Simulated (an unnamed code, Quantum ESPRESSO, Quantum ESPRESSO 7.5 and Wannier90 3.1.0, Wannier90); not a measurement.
# straight K chain, spacing 4.43 Å: Wannier functions and conductance

Aim: a Wannier model and the conductance steps that follow from it, for this wire: straight K chain, spacing 4.43 Å.

Method: plane-wave DFT, PBE, GBRV ultrasoft pseudopotentials (cross-check by the unnamed code with PAW datasets), in Quantum ESPRESSO 7.5 and Wannier90 3.1.0.

Report form: the programs' logs are mostly left out.

### Step 1. The starting structure

The cell holds 1 atom: 1 K. Cell: a = 8.000 Å, b = 8.000 Å, c = 4.428 Å, α = 90.0°, β = 90.0°, γ = 90.0°. Vacuum lies along a and b. The structure's axis is c.

### Step 2. SCF with pw.x

File scf.in:

```
&control
  prefix = 'scf'
  outdir = './out'
  pseudo_dir = './pseudo'
  calculation = 'scf'
  tprnfor = .true.
/
&system
  ibrav = 0
  nat = 1
  ntyp = 1
  ecutwfc = 34
  ecutrho = 170
  occupations = 'smearing'
  smearing = 'mv'
  degauss = 0.005
/
&electrons
  conv_thr = 1e-07
  mixing_beta = 0.4
  electron_maxstep = 120
  mixing_mode = 'local-TF'
/
ATOMIC_SPECIES
  K   39.0983  k_pbe_v1.4.uspp.F.UPF
CELL_PARAMETERS angstrom
  8.00000000000000 0.00000000000000 0.00000000000000
  0.00000000000000 8.00000000000000 0.00000000000000
  0.00000000000000 0.00000000000000 4.42800000000000
ATOMIC_POSITIONS crystal
  K   0.000000000000 0.000000000000 0.000000000000
K_POINTS automatic
  1 1 16 0 0 0
```

Run with:

```sh
> OMP_NUM_THREADS=1 mpirun -n 2 pw.x -nk 1 -in scf.in > scf.out
```

Numbers from this step:

| Item | Value |
| --- | --- |
| free energy | -774.9553 eV |
| Fermi energy | -1.559 eV |

Routines nest. By routine:

```csv
routine,calls
PWSCF,1
electrons,1
c_bands,14
cegterg,126
h_psi,679
fftw,8152
vloc_psi,679
sum_band,14
newd,15
init_run,1
mix_rho,14
ffts,770
fft,204
v_of_rho,15
```

The run needed 14 iterations to bring the estimated error under 1e-07 Ry.

### Step 3. Full uniform mesh without symmetry

Wannier90 needs the states on a whole uniform mesh, listed point by point, without symmetry.

File nscf.in:

```
&control
  prefix = 'nscf'
  outdir = './out'
  pseudo_dir = './pseudo'
  calculation = 'nscf'
/
&system
  ibrav = 0
  nat = 1
  ntyp = 1
  ecutwfc = 34
  ecutrho = 170
  occupations = 'smearing'
  smearing = 'mv'
  degauss = 0.005
  nosym = .true.
  noinv = .true.
  nbnd = 11
/
&electrons
  conv_thr = 1e-09
  mixing_beta = 0.4
  electron_maxstep = 120
  mixing_mode = 'local-TF'
  diago_full_acc = .true.
/
ATOMIC_SPECIES
  K   39.0983  k_pbe_v1.4.uspp.F.UPF
CELL_PARAMETERS angstrom
  8.00000000000000 0.00000000000000 0.00000000000000
  0.00000000000000 8.00000000000000 0.00000000000000
  0.00000000000000 0.00000000000000 4.42800000000000
ATOMIC_POSITIONS crystal
  K   0.000000000000 0.000000000000 0.000000000000
K_POINTS crystal
8
  0.0000000000 0.0000000000 0.0000000000 0.125
  0.0000000000 0.0000000000 0.1250000000 0.125
  0.0000000000 0.0000000000 0.2500000000 0.125
  0.0000000000 0.0000000000 0.3750000000 0.125
  0.0000000000 0.0000000000 0.5000000000 0.125
  0.0000000000 0.0000000000 0.6250000000 0.125
  0.0000000000 0.0000000000 0.7500000000 0.125
  0.0000000000 0.0000000000 0.8750000000 0.125
```

Run with:

```sh
> cp -r out/scf.save out/nscf.save
> cp out/scf.xml out/nscf.xml
> OMP_NUM_THREADS=1 mpirun -n 2 pw.x -nk 1 -in nscf.in > nscf.out
```

Routines nest. By routine:

```csv
routine,calls
PWSCF,1
electrons,1
c_bands,1
cegterg,47
h_psi,947
vloc_psi,947
fftw,13546
init_run,1
potinit,1
hinit0,1
ffts,1
interpolate,1
fft,13
h_psi:calbec,947
```

### Step 4. Neighbour list from wannier90 -pp

The .win file sets projections and windows: states in the frozen window are kept exactly, the outer window gives room to disentangle.

File wan.win:

```
num_wann = 1
num_bands = 11
num_iter = 200
num_print_cycles = 20
conv_tol = 1e-8
conv_window = 5
guiding_centres = true
dis_num_iter = 1500
dis_conv_tol = 1e-8
dis_win_min = -12.5594
dis_win_max = 7.4406
dis_froz_max = -0.0594
search_shells = 120
fermi_energy = -1.5594

transport = true
transport_mode = bulk
one_dim_axis = z
dist_cutoff = 17.61
dist_cutoff_mode = one_dim
tran_win_min = -4.0
tran_win_max = 2.0
tran_energy_step = 0.02

bands_plot = true
bands_num_points = 96
begin kpoint_path
G 0.0 0.0 0.0 Z 0.0 0.0 0.5
end kpoint_path

begin projections
K:s
end projections

begin unit_cell_cart
ang
  8.0000000000 0.0000000000 0.0000000000
  0.0000000000 8.0000000000 0.0000000000
  0.0000000000 0.0000000000 4.4280000000
end unit_cell_cart

begin atoms_frac
  K  0.0000000000 0.0000000000 0.0000000000
end atoms_frac

mp_grid = 1 1 8
begin kpoints
  0.0 0.0 0.0000000000
  0.0 0.0 0.1250000000
  0.0 0.0 0.2500000000
  0.0 0.0 0.3750000000
  0.0 0.0 0.5000000000
  0.0 0.0 0.6250000000
  0.0 0.0 0.7500000000
  0.0 0.0 0.8750000000
end kpoints
```

Run with:

```sh
> OMP_NUM_THREADS=1 wannier90.x -pp wan > wan.pp.log
```

### Step 5. Overlaps and projections

pw2wannier90.x computes the overlaps between neighbouring k-points and the projections.

File wan.p2w.in:

```
&inputpp
  prefix = 'nscf'
  outdir = './out'
  seedname = 'wan'
  write_mmn = .true.
  write_amn = .true.
  write_unk = .false.
/
```

Run with:

```sh
> OMP_NUM_THREADS=1 mpirun -n 2 pw2wannier90.x -in wan.p2w.in > wan.p2w.out
```

### Step 6. Localisation, bands and conductance

After disentangling and localising, transport_mode = bulk builds principal layers from hoppings within dist_cutoff and counts open channels.

wan.win is that of step 4.

Run with:

```sh
> OMP_NUM_THREADS=1 wannier90.x wan > wan.run.log
```

Read from the output:

| Property | Result |
| --- | --- |
| lead channels at the Fermi level, one spin | 1.0000 |
| total spread | 6.199 Å² |
| gauge-invariant spread | 6.199 Å² |
| largest misfit to plane-wave levels between mesh points, inside the frozen window | 0.1121 eV |

Per spin. The quantum conductance of the perfect wire, open channels by energy, zero at the Fermi level:

```csv
energy (eV),"quantum conductance of the perfect wire, open channels"
-0.800,4.0e-8
-0.600,0.997
-0.400,1.000
-0.200,1.000
0.000,1
0.200,1
0.400,1
0.600,1
0.800,1
1.000,1
1.200,1.000
1.400,5.4e-6
```

Wannier functions:

```csv
no.,x (Å),y (Å),z (Å),spread (Å²)
1,0,0,2.214,6.199
```

Electronic bands along the path, in eV, zero at the Fermi level; # counts the bands kept:

```csv
point,#1
Γ,-0.56
halfway,-0.01
Z,1.39
```

Bands and channels are those of the Wannier model: bands that were not projected, and all outside the frozen window, are missing or only approximate.

### Step 7. Neighbour list from wannier90 -pp, with dis_froz_max − E_F = 0.0

A sensitivity test on the input.

wan_w.win is the input of step 6 with these lines changed:

```diff
@@ -11,3 +11,3 @@
 dis_win_max = 7.4406
-dis_froz_max = -0.0594
+dis_froz_max = -1.5594
 search_shells = 120
```

Run with:

```sh
> OMP_NUM_THREADS=1 wannier90.x -pp wan_w > wan_w.pp.log
```

### Step 8. Overlaps and projections

The follow-up step for that run.

File wan_w.p2w.in:

```
&inputpp
  prefix = 'nscf'
  outdir = './out'
  seedname = 'wan_w'
  write_mmn = .true.
  write_amn = .true.
  write_unk = .false.
/
```

Run with:

```sh
> OMP_NUM_THREADS=1 mpirun -n 2 pw2wannier90.x -in wan_w.p2w.in > wan_w.p2w.out
```

### Step 9. Localisation, bands and conductance, with dis_froz_max − E_F = 0.0

wan_w.win is the input of step 6 with these lines changed:

```diff
@@ -11,3 +11,3 @@
 dis_win_max = 7.4406
-dis_froz_max = -0.0594
+dis_froz_max = -1.5594
 search_shells = 120
```

Run with:

```sh
> OMP_NUM_THREADS=1 wannier90.x wan_w > wan_w.run.log
```

The total spread is 5.60 against 6.20 Å². Between −2 and 1.5 eV the channel count differs from the first run's at 6 % of the energies, and at the Fermi level it is 1 against 1.

### Step 10. Cross-check with the unnamed code

A second code with its own PAW datasets, on the same atoms.

Level of this step: plane-wave DFT, PBE, unnamed-code PAW (unnamed code).

File input.yaml:

```yaml
crystal:
  lattice:
    - [8.0, 0.0, 0.0]
    - [0.0, 8.0, 0.0]
    - [0.0, 0.0, 4.428]
  atoms:
    - { symbol: K, position: [0.0, 0.0, 0.0] }
kpoints:
  mp_grid: { grid: [1, 1, 16] }
hamiltonian:
  xc: pbe
scf:
  occupations: { method: fermi_dirac, width: 0.05 }
  convergence: { dr2_threshold: 1.0e-08 }
output:
  transmission:
    leads: [[0, 0]]
    e_range: [-4.0, 2.0]
    de: 0.05
    kmesh: [1, 1]
    reduced_basis: true
```

Run with:

```sh
> dft run input.yaml --threads 2 --pin off --max-ram 4096MiB --backend cpu --events-out ev --progress --plain --runs-dir out
```

It took 23 s on 2 threads; peak memory 0.46 GiB; 43 s of CPU time.

Read from the output:

- free energy: -1537.4852 eV
- energy at zero smearing: -1537.4804 eV
- smearing term TS: 0.009559 eV
- Fermi energy: -1.581 eV
- symmetry operations: 16
- lead channels at the Fermi level, one spin: 1

Per spin. Open channels against energy, zero at the Fermi level:

```csv
energy (eV),open channels
-0.600,0
-0.400,1
-0.200,1
0.000,1
0.200,1
0.400,1
0.600,1
0.800,1
1.000,1
1.200,1
1.400,0
1.600,1
1.800,1
2.000,1
```

### Step 11. Worked from the printed numbers

1 channel × 77.48 µS = 77 µS, a two-terminal resistance of 12.906/1 = 12.91 kΩ whatever the wire's length, as long as nothing scatters.

### Step 12. What came out

| Quantity | Value |
| --- | --- |
| open channels at the Fermi level, per spin | 1 |
| total spread | 6.20 Å² |
| gauge-invariant spread | 6.20 Å² |
| largest band misfit in the frozen window | 0.112 eV |
| channels at the Fermi level by the unnamed code | 1 |

In words: The wire offers 1 channel per spin at the Fermi level. Between -4 and 1.5 eV the channel count from Wannier functions equals that from the unnamed code's layer matching at 97 % of the energies; outside the frozen window the Wannier bands are not held to the plane-wave ones. The interpolated bands miss plane-wave levels by up to 0.11 eV between mesh points, so steps of the conductance can sit that far off. The wire is perfect, so the conductance only counts bands: each channel, with its partner of the other spin, carries G₀ = 2e²/h. It was run without spin polarisation, which was not tested.

[Logs are printed without paths, hosts, clocks, repeated set-up lines and the standing remarks that a program may print on its own settings, such as how far it seeks lower states.]

[Hosts, paths, dates, database ids (printed as entryN), source tags and the programs' standing remarks are cut or masked in the printed files.]

[Maps of the electrostatic potential energy from the unnamed code leave out the sawtooth potential of an applied field or a dipole correction, so their vacuum need not be flat; planar profiles and work functions include it.]
